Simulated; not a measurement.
# Scatterers in a linear Bi chain, part 6 of 6

Which defect blocks the current most, and in which spin?

DFT RPBE, plane waves, PAW; relaxation of a chain's period (the session's first sound run).

So far, transmission at the energy nearest the Fermi level, one spin: step 5 (transmission between the leads, 14 atoms, defect CC set into the chain) 2.05; step 8 (the open system, 12 atoms, defect one Bi replaced by Li) 0.154; step 11 (transmission between the leads, 12 atoms, defect one Bi replaced by Au) 1.20.

## 13. The same system on other settings

This step: DFT RPBE, plane waves, PAW; transmission of a junction in a chain; changed: scf.occupations.width = null, scf.occupations.method = "tetrahedron_uncorrected".

System of this step: linear Bi chain, CC set into the chain. The cell holds 14 atoms: 12 Bi and 2 C. Cell: a = 7.500 Å, b = 7.500 Å, c = 37.319 Å, α = 90.0°, β = 90.0°, γ = 90.0°. Regions: held atoms, 7 atoms (7 Bi); free atoms, 7 atoms (5 Bi and 2 C). Vacuum lies along a and b. The structure's axis is c.

The atoms of the transmission run (CC set into the chain) are kept and the input is varied, to see whether the result depends on it. The ELF is not written this time.

The input, input.yaml:

```yaml
crystal:
  lattice:
    - [7.5, 0.0, 0.0]
    - [0.0, 7.5, 0.0]
    - [0.0, 0.0, 37.3188671532]
  atoms:
    - { symbol: Bi, position: [0.5, 0.5, 0.0] }
    - { symbol: Bi, position: [0.5, 0.5, 0.077140755] }
    - { symbol: Bi, position: [0.5, 0.5, 0.15428151] }
    - { symbol: Bi, position: [0.5, 0.5, 0.231422266] }
    - { symbol: Bi, position: [0.5, 0.5, 0.3090325773] }
    - { symbol: Bi, position: [0.5, 0.5, 0.3837443852] }
    - { symbol: Bi, position: [0.5, 0.5, 0.464772804] }
    - { symbol: Bi, position: [0.5, 0.5, 0.6129886997] }
    - { symbol: Bi, position: [0.5, 0.5, 0.6939385215] }
    - { symbol: Bi, position: [0.5, 0.5, 0.768577734] }
    - { symbol: Bi, position: [0.5, 0.5, 0.84571849] }
    - { symbol: Bi, position: [0.5, 0.5, 0.922859245] }
    - { symbol: C, position: [0.5, 0.5, 0.5219636919] }
    - { symbol: C, position: [0.5, 0.5, 0.5558234152] }
kpoints:
  mp_grid: { grid: [1, 1, 4] }
scf:
  occupations: { method: tetrahedron_uncorrected }
hamiltonian:
  xc: rpbe
output:
  transmission:
    e_range: [-2, 2]
    de: 0.035
    kmesh: [1, 1]
    reduced_basis: true
    leads: [[11, 0]]
  dos: { projected: true, e_range: [-4, 3] }
  write_potential: true
  write_density: true
  volumetric_format: npy
```

Started as:

```console
$ dft run input.yaml --threads 4 --pin off --max-ram 8192MiB --backend cpu --events-out ev --progress --plain --runs-dir out
```

Numbers of over 12 decimals in the logs are rounded to 6 here.

The program printed:

```text
[...]
Crystal: 14 atoms, lattice volume = 2099.186 Å³
Basis set: ecut = 420 eV, 41069 PW (Γ)
Bands: 113, of which v1, the nominal top of the filled ones, is band 94 counted from 1 (93 counted from 0)
Symmetry: 8 space group operations
[...]
k-points: 3 of 4 (time reversal used)
[...]
SCF iter   1: F=—  HF=-149433.725517 eV  |F-HF|=—  |Δ(HF+E_count)|=         —  Δρ=1.80e-3  dr2=1.68e-1  ethr=1.77e-3  ⟨swp⟩=6.3  Hψ=1181  notcnv=0  defer=12
[...]
SCF iter  20: F=-149433.725888 eV  HF=-149433.725888 eV  |F-HF|=2.36e-9  |Δ(HF+E_count)|=   3.77e-8  Δρ=4.06e-7  dr2=6.23e-9  ethr=5.32e-11  ⟨swp⟩=1.0  Hψ=745  notcnv=0
SCF 1 converged in 20 iterations: F = -149433.725888 eV  dr2 = 6.23e-9
[...]
transmission: 47 of 282 steps passed
transmission: 94 of 282 steps passed
[...]
transmission: 282 of 282 steps passed
[...]
SCF converged after 20 iterations
Free energy (F): -149433.725888 eV
[...]
Internal energy: -149433.725888 eV  (E = F + TS)
E sigma→0 (E₀):  -149433.725888 eV
Fermi energy:    -1.522896 eV
[...]
--- Band table (eV) ---
  k-point 0: bands = [... 90 lower, -2.0438, -1.9753, -1.9753, -1.3451, -1.3451, -1.3310, -1.3310, -0.6487, ... 15 higher]
  k-point 1: bands = [... 90 lower, -1.9473, -1.8644, -1.8644, -1.5229, -1.5229, -1.1520, -1.1520, -0.7540, ... 15 higher]
  k-point 2: bands = [... 90 lower, -1.8526, -1.7041, -1.7041, -1.6961, -1.6961, -1.0163, -1.0163, -0.8799, ... 15 higher]
--- Transmission ---
  basis      : 497 plane waves across, 47 finite elements along
  points     : 1, standing for a mesh of 1 x 1
[...]
filled         : 21.7 meV under the level at which it is neutral
    channels       : 3.000000e0 a spin
[...]
junction   : crystal 0 to crystal 0, 1.44 to 35.88 Å
    transmission   : 2.051172e0 a spin
[...]
conductance    : 2.8265e14 S/m² at 300 K (2.8266e14 on every other energy)
[...]
resistance     : 1.1180e-3 Ω µm² beyond half of each lead's own
```

Elapsed: 46 s, on 4 threads of Intel Xeon Platinum 8375C at 2.90GHz (Ice Lake), shared host; peak memory 2.9 GiB; 2.8 min of CPU time.

Numbers from this step:

| Item | Value |
| --- | --- |
| transmission at the energy nearest the Fermi level, one spin | 2.051 |
| step of the lead's Hamiltonian | 36.1 meV |
| conductance of the junction | 2.052 G₀ |

The transmission, one spin by energy, zero at the Fermi level:

```
energy (eV)  transmission, one spin
     -2.000                   0.110
     -1.895                   0.105
     -1.790                   0.101
     -1.685                  0.0967
     -1.615                  0.0940
     -1.510                  0.0901
     -1.405                   0.238
     -1.300                   0.275
     -1.195                   0.293
     -1.090                   0.347
     -0.985                   0.447
     -0.915                   0.542
     -0.810                   0.725
     -0.705                   0.955
     -0.600                    1.23
     -0.495                    1.54
     -0.390                    1.82
     -0.285                    2.00
     -0.215                    2.05
     -0.145                    2.06
     -0.110                    2.06
     -0.005                    2.05
      0.100                    2.05
      0.205                    2.04
      0.310                    1.97
      0.415                    1.82
      0.485                    1.70
      0.590                    1.49
      0.695                    1.30
      0.800                    1.15
      0.905                    1.03
      1.010                   0.941
      1.115                   0.872
      1.185                   0.834
      1.290                   0.781
      1.395                   0.728
      1.500                   0.666
      1.605                   0.589
      1.710                   0.472
      1.815                   0.190
      1.885                  0.0554
```

The open channels of the lead, one spin by energy, zero at the Fermi level:

```
energy (eV)  open channels of the lead, one spin
     -2.000                                    1
     -1.790                                    1
     -1.615                                    1
     -1.405                                    3
     -1.195                                    3
     -0.985                                    3
     -0.810                                    3
     -0.600                                    3
     -0.390                                    3
     -0.215                                    3
     -0.005                                    3
      0.205                                    3
      0.415                                    3
      0.590                                    3
      0.800                                    3
      1.010                                    3
      1.185                                    3
      1.395                                    3
      1.605                                    3
      1.815                                    3
```

It took 46 s against 47 s for the run it varies, and the conductance is 2.05 G₀ against 2.05 G₀.

The transmission at the energy nearest the Fermi level, one spin, channels at the energy nearest the Fermi level, one spin, step of the lead's Hamiltonian and conductance of the junction stay within 0.2 % plus 0.001 of the run it varies.

## 14. What came out

```yaml
conductance_of_the_perfect_wire: 3.00 G₀
conductance_cc_set_into_the_chain: 2.05 G₀
thermopower_cc_set_into_the_chain: 0.0272 μV/K
conductance_one_bi_replaced_by_li: 0.158 G₀ (one error term of 52 %, so a rough value at best)
thermopower_one_bi_replaced_by_li: -24.8 μV/K (rough, as the conductance is)
conductance_one_bi_replaced_by_au: 1.20 G₀
thermopower_one_bi_replaced_by_au: -7.30 μV/K
```

In words: The lowest conductance comes with one Bi replaced by Li (0.158 G₀) and the highest with CC set into the chain (2.05 G₀). With CC set into the chain, 68 % of the conductance of that run's own lead (3.00 G₀) is left. With one Bi replaced by Li, 5 % of the conductance of that run's own lead (3.00 G₀) is left, so it blocks most of the current. With one Bi replaced by Au, 40 % of the conductance of that run's own lead (3.00 G₀) is left. Transport is coherent and elastic here: the atoms are frozen, so scattering by vibrations plays no part. The free region is short: held atoms still bear up to 1.1 eV/Å after a relaxation. Spin-orbit coupling is left out, which matters for the bands of heavy atoms. In 4 runs the program finds the step of the lead's Hamiltonian too large, so longer leads may change the transmission. One term of the program's error estimate for a conductance, of a junction or of the perfect wire, reaches 52 % in this session. The lead's cell of one atom keeps the chain straight and evenly spaced; a zigzag or dimerised form may lie lower.

[Logs are printed without paths, hosts, clocks, repeated set-up lines and the standing remarks that a program may print on its own settings, such as how far it seeks lower states.]

[Hosts, paths, dates, database ids (printed as entryN), source tags and the programs' standing remarks are cut or masked in the printed files.]
